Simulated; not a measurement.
# NaGeCl3 (built on the sites of a database entry of CsGeBr3): phonon inputs changed

Wanted: the effect of changed and faulty phonon settings on NaGeCl3 (built on the sites of a database entry of CsGeBr3).

Calculated with an electronic-structure code; DFT PBEsol, scalar-relativistic, plane waves, PAW.

The structure was built from a prototype and need not be the compound's stable phase.

## (1) The structure

Symmetry: Pm-3m, No. 221, cubic system. The conventional cell has a = 5.132 Å, b = 5.132 Å, c = 5.132 Å, α = 90.00°, β = 90.00°, γ = 90.00°. Nearest to Na lie 12 Cl at 3.63 Å. Nearest to Ge lie 6 Cl at 2.57 Å. Cl has 2 Ge at 2.57 Å nearest. Farther neighbours and most contacts between anions are not listed.

## (2) Zone-centre response

The cell comes from relaxations at this level that are not shown. The zone centre comes first: it holds the modes that light can see, as far as symmetry allows. The response to a homogeneous field gives the Born charges and the dielectric tensor.

Contents of input.yaml:

```yaml
crystal:
  lattice:
    - [5.1317724219, 0.0, 0.0]
    - [0.0, 5.1317724219, 0.0]
    - [0.0, 0.0, 5.1317724219]
  atoms:
    - { symbol: Na, position: [0.0, 0.0, 0.0] }
    - { symbol: Ge, position: [0.5, 0.5, 0.5] }
    - { symbol: Cl, position: [0.5, 0.5, 0.0] }
    - { symbol: Cl, position: [0.5, 0.0, 0.5] }
    - { symbol: Cl, position: [0.0, 0.5, 0.5] }
kpoints:
  mp_grid: { grid: [6, 6, 6] }
hamiltonian:
  xc: pbesol
scf:
  occupations: { method: fixed }
output:
  eigenvalues: true
phonons:
  method: dfpt
  dielectric: true
  rigid_motions: translations
```

Run with:

```console
$ dft run input.yaml --threads 8 --pin off --max-ram 14336MiB --backend cpu --events-out ev --progress --plain --runs-dir out
```

Numbers of over 12 decimals in the logs are rounded to 6 here.

Output:

```text
Engine: dft, aarch64-unknown-linux-gnu
Pseudopotentials: kind: paw
Pseudopotential: Na, paw, valence charge 9, recommended cutoff 420 eV (normal), Na.paw
Pseudopotential: Ge, paw, valence charge 14, recommended cutoff 420 eV (normal), Ge.paw
Pseudopotential: Cl, paw, valence charge 7, recommended cutoff 420 eV (normal), Cl.paw
Functional definition: PBEsol
  exchange = pbesol_x
  correlation = pbesol_c
Crystal: 5 atoms, lattice volume = 135.146 Å³
Basis set: ecut = 420 eV, 2601 PW (Γ), exchange–correlation on 72×72×72 points (8 copies of the dense FFT grid, shifted against one another)
Bands: 27, of which v1, the nominal top of the filled ones, is band 22 counted from 1 (21 counted from 0)
Symmetry: 48 space group operations
k-points: 80 of 216 (irreducible under 2 space group operations, time reversal used)
Non-local potential: Na, projectors of the file, l = 0: 3, l = 1: 2, l = 2: 1
Non-local potential: Ge, projectors of the file, l = 0: 2, l = 1: 2, l = 2: 3, l = 3: 1
Non-local potential: Cl, projectors of the file, l = 0: 2, l = 1: 2, l = 2: 2
PAW form: soft (Blöchl's): semilocal exchange-correlation on the pseudo side does not see the compensation charge
PAW frozen core: Na, regenerated for the run's functional, and the local potential with it (the file was generated under x = pbe(κ = 0.804, μ = 0.219515), c = pbe(β = 0.066725))
PAW frozen core: Ge, regenerated for the run's functional, and the local potential with it (the file was generated under x = pbe(κ = 0.804, μ = 0.219515), c = pbe(β = 0.066725))
PAW frozen core: Cl, regenerated for the run's functional, and the local potential with it (the file was generated under x = pbe(κ = 0.804, μ = 0.219515), c = pbe(β = 0.066725))
PAW one-centre angular grid: Na, 110 points (default); XC on 64 Gauss nodes
PAW one-centre angular grid: Ge, 590 points (default); XC on 64 Gauss nodes
PAW one-centre angular grid: Cl, 110 points (default); XC on 64 Gauss nodes
Initial density: superposition of atomic densities (neutral atoms: chi_scale 0, normalization atom), corrected by the library's trained network
Initial wavefunctions: pseudopotential atomic-orbital guess
Functional: x = pbesol(κ = 0.804, μ = 0.123457), c = pbesol(β = 0.046)
SCF iter   1: F=—  HF=-8917.146548 eV  |F-HF|=—  |Δ(HF+E_count)|=         —  Δρ=2.60e-3  dr2=1.07e-2  ethr=1.77e-3  ⟨swp⟩=4.8  Hψ=8051  notcnv=0  defer=183
preconditioner: auto → Resta (q_TF=auto, 2.263 Å⁻¹)  ε∞=3.4  [insulator: Δε(μ)=0.340 eV  Ē_g=10.564 eV  n_scr=26 (ndim 8)  ℏωp=16.3 eV  f_vac=0.182  ε∞_Penn≈3.4]
SCF iter   2: F=—  HF=-8917.140619 eV  |F-HF|=—  |Δ(HF+E_count)|=   5.93e-3  Δρ=1.30e-3  dr2=2.58e-3  ethr=2.42e-5  ⟨swp⟩=2.1  Hψ=4024  notcnv=0  defer=237
SCF iter   3: F=—  HF=-8917.139960 eV  |F-HF|=—  |Δ(HF+E_count)|=   6.59e-4  Δρ=2.49e-4  dr2=1.30e-4  ethr=5.87e-6  ⟨swp⟩=3.0  Hψ=3990  notcnv=0  defer=236
SCF iter   4: F=—  HF=-8917.139945 eV  |F-HF|=—  |Δ(HF+E_count)|=   1.51e-5  Δρ=1.30e-4  dr2=2.45e-5  ethr=2.95e-7  ⟨swp⟩=2.0  Hψ=3893  notcnv=0  defer=210
SCF iter   5: F=—  HF=-8917.139935 eV  |F-HF|=—  |Δ(HF+E_count)|=   9.74e-6  Δρ=5.03e-5  dr2=4.42e-6  ethr=5.57e-8  ⟨swp⟩=2.0  Hψ=3840  notcnv=0  defer=85
SCF iter   6: F=—  HF=-8917.139934 eV  |F-HF|=—  |Δ(HF+E_count)|=   1.47e-6  Δρ=1.88e-5  dr2=7.85e-7  ethr=1.01e-8  ⟨swp⟩=2.0  Hψ=3720  notcnv=0  defer=80
SCF iter   7: F=—  HF=-8917.139934 eV  |F-HF|=—  |Δ(HF+E_count)|=   2.97e-8  Δρ=6.30e-6  dr2=5.78e-8  ethr=1.78e-9  ⟨swp⟩=2.0  Hψ=3505  notcnv=0  defer=80
SCF iter   8: F=—  HF=-8917.139934 eV  |F-HF|=—  |Δ(HF+E_count)|=   1.63e-8  Δρ=3.48e-6  dr2=9.94e-9  ethr=1.31e-10  ⟨swp⟩=2.0  Hψ=3746  notcnv=0  defer=80
SCF iter   9: F=—  HF=-8917.139934 eV  |F-HF|=—  |Δ(HF+E_count)|=   1.73e-9  Δρ=3.77e-7  dr2=1.58e-10  ethr=2.26e-11  ⟨swp⟩=2.1  Hψ=3473  notcnv=0  defer=80
SCF iter  10: F=-8917.139934 eV  HF=-8917.139934 eV  |F-HF|=0.00e0  |Δ(HF+E_count)|=  3.29e-10  Δρ=5.70e-8  dr2=4.61e-12  ethr=1.00e-12  ⟨swp⟩=12.2  Hψ=12336  notcnv=0
SCF 1 converged in 10 iterations: F = -8917.139934 eV  dr2 = 4.61e-12
  greatest PAW one-centre occupation: 0.999 electrons in one spin orbital (limit 2), on the Na atom at site 0 (counted from 0), in its partial waves of l = 0
NSCF: frozen V_eff on 6 k-points
DFPT response loops at Γ: preconditioner auto → none (the input reference at scf.mixing.eps_inf says where Resta's filter doesn't serve); β = 0.50; Broyden in place of MSR1
── the response to a field inside a basis, on 8×8×8 k-points: an SCF that follows is theirs, and a resumed run solves both again ──
Bands: 23, of which v1, the nominal top of the filled ones, is band 22 counted from 1 (21 counted from 0)
k-points: 20
Initial density: handed on by an earlier stage of this run
Initial wavefunctions: pseudopotential atomic-orbital guess (no wavefunctions were taken with the density)
Eigensolver: Dense (20 Hₖ)
SCF iter   1: F=—  HF=-8917.132883 eV  |F-HF|=—  |Δ(HF+E_count)|=         —  Δρ=2.79e-4  dr2=8.26e-5  ethr=1.00e-1
preconditioner: auto → Resta (q_TF=auto, 2.263 Å⁻¹)  ε∞=4.3  [insulator: Δε(μ)=0.415 eV  Ē_g=8.960 eV  n_scr=26 (ndim 8)  ℏωp=16.3 eV  f_vac=0.177  ε∞_Penn≈4.3]
SCF iter   2: F=—  HF=-8917.132867 eV  |F-HF|=—  |Δ(HF+E_count)|=   1.59e-5  Δρ=1.50e-4  dr2=1.84e-5  ethr=1.88e-7
SCF iter   3: F=—  HF=-8917.132865 eV  |F-HF|=—  |Δ(HF+E_count)|=   2.17e-6  Δρ=2.49e-5  dr2=7.23e-7  ethr=4.18e-8
SCF iter   4: F=—  HF=-8917.132865 eV  |F-HF|=—  |Δ(HF+E_count)|=   2.26e-7  Δρ=8.45e-6  dr2=1.33e-7  ethr=1.64e-9
SCF iter   5: F=-8917.132865 eV  HF=-8917.132865 eV  |F-HF|=8.99e-10  |Δ(HF+E_count)|=   3.43e-8  Δρ=3.02e-6  dr2=2.61e-8  ethr=3.03e-10
SCF 1 converged in 5 iterations: F = -8917.132865 eV  dr2 = 2.61e-8
DFPT response loops at Γ: mixed as the last ones told, above
WARN: field response: ε∞ stands inside a basis, on 8×8×8 points; the force constants stand on the 6×6×6 k-mesh, whose period is 7.76 times the interband length at k = (-0.5000, -0.5000, -0.5000), direct gap 0.361 eV, under 14: take them and everything formed from them as unconverged, and compare with a denser kpoints.mp_grid
SCF converged after 10 iterations
Free energy (F): -8917.139934 eV
Harris-Foulkes:  -8917.139934 eV  (|F-HF|=0.00e0)
Internal energy: -8917.139934 eV  (E = F + TS)
E sigma→0 (E₀):  -8917.139934 eV
Fermi energy:    4.558394 eV
--- Per-component energies (eV) ---
  E_band       = -513.575527
  E_kinetic    = 711.673744
  E_local      = -5097.437221  (includes V_loc(G=0)·N_el)
  E_nonlocal   = 616.422522
  E_hartree    = 2031.809195
  E_xc         = -430.654039
  E_vxc        = -477.304268  (∫ρ·V_xc dr)
  E_paw        = -4150.472661  (= ΣΔE_a)
  E_vpaw       = -330.549200  (= ΣTr[D̂ρ^β])
  E_aug_tail   = 0.000532  (compensation charges beyond the density's cutoff)
  E_ewald      = -2599.689931
  E_core_change = 1.207926  (= ΣΔE_core)
  E_smearing   = -0.000000  (= −TS)
  E_closure    = -0.000000  (closes the sum)
  Σ components = -8917.139934   (vs F -8917.139934, Δ=0.00e0)
--- Band table (eV; the first three rows and the last of 80) ---
  k-point 0: bands = [... 18 lower, 0.7072, 0.7881, 0.7881, 0.7881, 5.4204, 9.4726, 9.4726, 9.4818, ... 1 higher]
  k-point 1: bands = [... 18 lower, 0.6640, 0.7651, 0.7651, 0.8284, 5.7173, 9.0287, 9.2767, 9.4144, ... 1 higher]
  k-point 2: bands = [... 18 lower, 0.5804, 0.7638, 0.7638, 1.3674, 6.4483, 7.1180, 8.5864, 9.4073, ... 1 higher]
  k-point 79: bands = [... 18 lower, 1.3598, 1.3598, 1.3598, 4.5584, 4.9194, 4.9194, 4.9194, 6.3895, ... 1 higher]
--- Phonons (Γ-DFPT): 4 representative perturbations + reference, on 80 of 216 k-points (Σ response iterations 12) ---
  k mesh reduced under 2 symmetry operations, with k and −k counted as one. Each operation leaves every solved perturbation unchanged. A smaller set is not considered because the run solves the response to a homogeneous field
  ASR residual: 2.994e-5 → 0.000e0 eV/Å²; symmetrization residual: 9.492e-6 eV/Å²
  ASR residual per site (eV/Å²): 2.39e-5 1.95e-5 2.99e-5 2.99e-5 2.99e-5
  Γ frequencies (cm⁻¹): -90.60 -90.60 -90.60 -45.97 -45.97 -45.97 0.00 0.00 0.00 26.85 26.85 26.85 91.47 91.47 91.47
  ε∞ (high-frequency dielectric tensor):
        7.441758    -0.000000     0.000000
       -0.000000     7.441758     0.000000
        0.000000     0.000000     7.441758
  softest optical mode at Γ: -90.60 cm⁻¹; the repairs (sum rule, projections) moved no ω² at Γ by more than (1.40 cm⁻¹)²
  Born effective charges Z* (e; rows j = field, columns β = displacement):
    site 0:
         1.31109   -0.00000   -0.00000
        -0.00000    1.31109    0.00000
        -0.00000    0.00000    1.31109
    site 1:
         5.04423    0.00000   -0.00000
        -0.00000    5.04423    0.00000
        -0.00000    0.00000    5.04423
    site 2:
        -0.54799   -0.00000   -0.00000
         0.00000   -0.54799    0.00000
        -0.00000    0.00000   -5.25934
    site 3:
        -0.54799    0.00000   -0.00000
        -0.00000   -5.25934    0.00000
        -0.00000    0.00000   -0.54799
    site 4:
        -5.25934   -0.00000    0.00000
        -0.00000   -0.54799    0.00000
         0.00000    0.00000   -0.54799
  Z* charge neutrality: 5.836e-3 e pre-enforcement
  solved inside a basis spanned on kpoints, on 8×8×8 k-points transformed towards the longest dipole: ε∞ is read to err by 3.4e-2, Z* by 6.1e-2 e (field_mesh: kpoints solves on kpoints); Z* is corrected for what the basis lacks
  optical modes at Γ without the LO–TO term, one row a degenerate level:
      ω (cm⁻¹)  modes    IR ((D/Å)²/amu)
        -90.60      3             8.1354
        -45.97      3            76.3878
         26.85      3             0.0000
         91.47      3             0.0759
  optical modes at Γ + LO–TO along q̂ = [1.0000, 0.0000, 0.0000]:
      ω (cm⁻¹)  modes    IR ((D/Å)²/amu)
        -90.60      2             5.4236
        -87.59      1             0.0217
        -45.97      2            50.9252
         26.85      3             0.0000
         91.40      1             0.0012
         91.47      2             0.0506
        239.09      1            28.1767
  optical modes at Γ + LO–TO along q̂ = [0.0000, 1.0000, 0.0000]:
      ω (cm⁻¹)  modes    IR ((D/Å)²/amu)
        -90.60      2             5.4236
        -87.59      1             0.0217
        -45.97      2            50.9252
         26.85      3             0.0000
         91.40      1             0.0012
         91.47      2             0.0506
        239.09      1            28.1767
  optical modes at Γ + LO–TO along q̂ = [0.0000, 0.0000, 1.0000]:
      ω (cm⁻¹)  modes    IR ((D/Å)²/amu)
        -90.60      2             5.4236
        -87.59      1             0.0217
        -45.97      2            50.9252
         26.85      3             0.0000
         91.40      1             0.0012
         91.47      2             0.0506
        239.09      1            28.1767
```

Elapsed: 61 s, on 8 threads of Arm Neoverse N1, shared host; peak memory 1.5 GiB.

This step gave:

```yaml
gap_on_the_k_mesh: 0.3610 eV
volume_per_atom: 27.03 Å³
sum_rule_residual_before_enforcement: 2.99e-5 eV/Å²
miss_of_the_charge_sum_rule: 0.005836 e
estimated_error_of_the_dielectric_tensor: 0.03448
estimated_error_of_the_born_charges: 0.06137 e
point_group: m-3m
highest_optical_mode_at_the_zone_centre_no_lo_to_term: 91.47 cm⁻¹
lowest_optical_zone_centre_mode: -90.6 cm⁻¹
mean_high_frequency_dielectric_constant: 7.442
largest_born_charge_third_of_the_trace: 5.044 e
top_of_the_zone_centre_spectrum_with_the_field: 239.1 cm⁻¹
```

Without the LO-TO term. Patterns of degenerate modes are one choice out of their space. Modes at Γ, with each element's share of the kinetic energy (negative means imaginary):

```
mode  frequency (cm⁻¹)  symmetry  Na %  Ge %  Cl %
   1             -90.6       T1u    80     0    20
   2             -90.6       T1u    80     0    20
   3             -90.6       T1u    80     0    20
   4             -46.0       T1u     0    35    65
   5             -46.0       T1u     0    35    65
   6             -46.0       T1u     0    35    65
   7               0.0  acoustic    11    36    53
   8               0.0  acoustic    11    36    53
   9               0.0  acoustic    11    36    53
  10              26.9       T2u     0     0   100
  11              26.9       T2u     0     0   100
  12              26.9       T2u     0     0   100
  13              91.5       T1u     8    29    62
  14              91.5       T1u     8    29    62
  15              91.5       T1u     8    29    62
```

Displacements in mode 1 (-90.6 cm⁻¹), the largest set to 1:
```
Na1  0.00  0.14  1.00
Ge2  0.00  0.00 -0.01
Cl3  0.00 -0.04 -0.06
Cl4  0.00 -0.01 -0.28
Cl5  0.00 -0.04 -0.28
```

Displacements in mode 6 (-46.0 cm⁻¹), the largest set to 1:
```
Na1  0.00  0.00  0.06
Ge2  0.00  0.01 -0.51
Cl3  0.00  0.00  1.00
Cl4  0.00 -0.01  0.00
Cl5  0.00  0.00  0.00
```

Before it was imposed, the acoustic sum rule was missed by 3.0e-5 eV/Å² and the charge sum rule by 0.0058 e. Small misses are needed for a sound result but don't prove that mesh and cutoff are converged. The lowest optical mode is imaginary, 90.6i cm⁻¹, so the energy falls along it.

The log warns of the k mesh: “the force constants stand on the 6×6×6 k-mesh, whose period is 7.76 times the interband length at k = (-0.5000, -0.5000, -0.5000), direct gap 0.361 eV, under 14: take them and everything formed from them as unconverged”.

## (3) Response at finite wavevector

Stability and thermal properties need the whole zone. Linear response on a 2×2×2 q mesh gives force constants as far as a supercell of that size would, and the tensors from the zone-centre run are typed in so that the long-range dipole term is interpolated apart.

input.yaml, the sections that differ from step 2:

```yaml
phonons:
  method: dfpt
  qmesh: [2, 2, 2]
  temperatures: { t_max: 1000, t_step: 50 }
  qpath:
    path:
      - [[0.0, 0.0, 0.0], [0.0, 0.5, 0.0], [0.5, 0.5, 0.0], [0.0, 0.0, 0.0], [0.5, 0.5, 0.5], [0.0, 0.5, 0.0]]
      - [[0.5, 0.5, 0.5], [0.5, 0.5, 0.0]]
    npoints: 10
  non_analytic_term:
    high_frequency_dielectric_tensor: [[7.4418, 0.0, 0.0], [0.0, 7.4418, 0.0], [0.0, 0.0, 7.4418]]
    born_effective_charges:
      - { species: Na, tensor: [[1.3111, 0.0, 0.0], [0.0, 1.3111, 0.0], [0.0, 0.0, 1.3111]] }
      - { species: Ge, tensor: [[5.0442, 0.0, 0.0], [0.0, 5.0442, 0.0], [0.0, 0.0, 5.0442]] }
      - { species: Cl, tensor: [[-0.548, 0.0, 0.0], [0.0, -0.548, 0.0], [0.0, 0.0, -5.2593]] }
      - { species: Cl, tensor: [[-0.548, 0.0, 0.0], [0.0, -5.2593, 0.0], [0.0, 0.0, -0.548]] }
      - { species: Cl, tensor: [[-5.2593, 0.0, 0.0], [0.0, -0.548, 0.0], [0.0, 0.0, -0.548]] }
    source: "zone-centre run at this cell"
# crystal, kpoints, hamiltonian, scf, output: as in step 2
```

Output:

```text
[...]
Crystal: 5 atoms, lattice volume = 135.146 Å³
Basis set: ecut = 420 eV, 2601 PW (Γ), exchange–correlation on 72×72×72 points (8 copies of the dense FFT grid, shifted against one another)
Bands: 27, of which v1, the nominal top of the filled ones, is band 22 counted from 1 (21 counted from 0)
Symmetry: 48 space group operations
k-points: 20 of 216
[...]
SCF iter   1: F=—  HF=-8917.146432 eV  |F-HF|=—  |Δ(HF+E_count)|=         —  Δρ=2.62e-3  dr2=1.07e-2  ethr=1.77e-3  ⟨swp⟩=4.7  Hψ=2017  notcnv=0  defer=43
[...]
SCF iter  10: F=-8917.139934 eV  HF=-8917.139934 eV  |F-HF|=3.64e-12  |Δ(HF+E_count)|=  2.80e-10  Δρ=5.69e-8  dr2=4.75e-12  ethr=1.00e-12  ⟨swp⟩=10.1  Hψ=3289  notcnv=0
SCF 1 converged in 10 iterations: F = -8917.139934 eV  dr2 = 4.75e-12
[...]
NSCF: frozen V_eff on 20 k-points
[...]
DFPT response loops at q = (0, 0, 0) (fractional): preconditioner auto → none (the input reference at scf.mixing.eps_inf says where Resta's filter doesn't serve); β = 0.50; Broyden in place of MSR1
[...]
SCF converged after 10 iterations
Free energy (F): -8917.139934 eV
[...]
Internal energy: -8917.139934 eV  (E = F + TS)
E sigma→0 (E₀):  -8917.139934 eV
Fermi energy:    4.558394 eV
[...]
--- Band table (eV; the first three rows and the last of 20) ---
  k-point 0: bands = [... 18 lower, 0.7072, 0.7881, 0.7881, 0.7881, 5.4204, 9.4726, 9.4726, 9.4818, ... 1 higher]
  k-point 1: bands = [... 18 lower, 0.6640, 0.7651, 0.7651, 0.8284, 5.7173, 9.0287, 9.2767, 9.4144, ... 1 higher]
  k-point 2: bands = [... 18 lower, 0.5804, 0.7638, 0.7638, 1.3674, 6.4483, 7.1180, 8.5864, 9.4073, ... 1 higher]
  k-point 19: bands = [... 18 lower, 1.3598, 1.3598, 1.3598, 4.5584, 4.9194, 4.9194, 4.9194, 6.3895, ... 1 higher]
--- Phonons (Γ-DFPT): 4 representative perturbations + reference (Σ response iterations 12) ---
  ASR residual: 3.311e-5 → 0.000e0 eV/Å²; symmetrization residual: 2.271e-6 eV/Å²
  ASR residual per site (eV/Å²): 1.76e-5 5.79e-6 3.31e-5 3.31e-5 3.31e-5
[...]
--- Phonons (arbitrary-q DFPT): 4 irreducible q on the 2×2×2 mesh ---
  q = [0.0000, 0.0000, 0.0000] (star 1, of the zone-centre solve; hermiticity 8.53e-6, symmetrization 1.01e-10): -90.60 -90.60 -90.60 -45.97 -45.97 -45.97 -0.00 -0.00 0.00 26.85 26.85 26.85 91.47 91.47 91.47
  q = [0.0000, 0.0000, -0.5000] (star 3, 9 solved perturbations in 504 linear systems a pass and spin channel, the states on 64 of 216 k-point pairs; hermiticity 5.55e-7, symmetrization 4.55e-9): -82.61 -82.61 -28.99 -28.99 15.52 15.52 52.21 64.32 65.66 67.71 67.71 82.93 82.93 183.46 257.21
[...]
sum rule: each row above includes the acoustic sum rule's correction from the zone centre's row sums; it moved no ω² by more than (0.50 cm⁻¹)²
  mesh force constants: q→R imaginary residual 8.27e-18; ASR residual 3.311e-5 → 0.000e0 eV/Å²; symmetrization residual 5.329e-15 eV/Å²
  interpolated dispersion: 63 rows × 15 modes
  density of states and harmonic sums: on the 12×12×12 q-mesh, interpolated from the force constants of a 2×2×2 supercell (with the dipole–dipole term of supplied tensors)
  largest difference from the sums on the solved wave vectors: F 9.57e-2 eV, S 9.60e-5 and C_V 4.79e-5 eV/K
  zero-point energy: 0.073201 eV/cell   skipped modes (ω ≤ 0): 414, of them read as no rigid motion or as one in doubt: 411 (4.844e0 modes/cell left out, lowest -90.60 cm⁻¹)   left out of the sums: 3.23e-1 of the cell's modes: C_V's classical limit lies that fraction below 3 k_B per atom; for a crystal, a wire or a layer, F and S can be off by more, and a phonons.interpolated_qmesh denser along its periods is the remedy for the sampling
```

Wall time 2 min (8 threads); peak memory 1.1 GiB.

This step gave:

| Property | Result |
| --- | --- |
| sum-rule residual before enforcement | 3.31e-5 eV/Å² |
| lowest frequency on the path | -90.60 cm⁻¹ |
| highest frequency on the path or at a solved wavevector | 269.8 cm⁻¹ |
| lowest mode on the q mesh (acoustic modes at Γ apart) | -90.6 cm⁻¹ |

Frequencies (cm⁻¹) solved at each irreducible wavevector; negative means imaginary. Frequencies by wavevector, by row:

```
q in reciprocal lattice units  star  mode 1  mode 2  mode 3  mode 4  mode 13  mode 14  mode 15
                        0 0 0     1   -90.6   -90.6   -90.6     -46     91.5     91.5     91.5
                     0 0 -0.5     3   -82.6   -82.6     -29     -29     82.9    183.5    257.2
                  0 -0.5 -0.5     3   -80.2   -80.2   -75.1   -71.2    184.9    230.2    262.9
               -0.5 -0.5 -0.5     1   -84.1   -84.1   -84.1   -75.1    229.6    229.6    269.8
```

Symmetry leaves 4 wavevectors to solve. The lowest mode among them, the acoustic zeros apart, lies at Γ and is imaginary, 90.6i cm⁻¹, so the energy falls along it.

[end of part 1 of 2]

[Logs are printed without paths, hosts, clocks, repeated set-up lines and the standing remarks that a program may print on its own settings, such as how far it seeks lower states.]

[Hosts, paths, dates, database ids (printed as entryN), source tags and the programs' standing remarks are cut or masked in the printed files.]
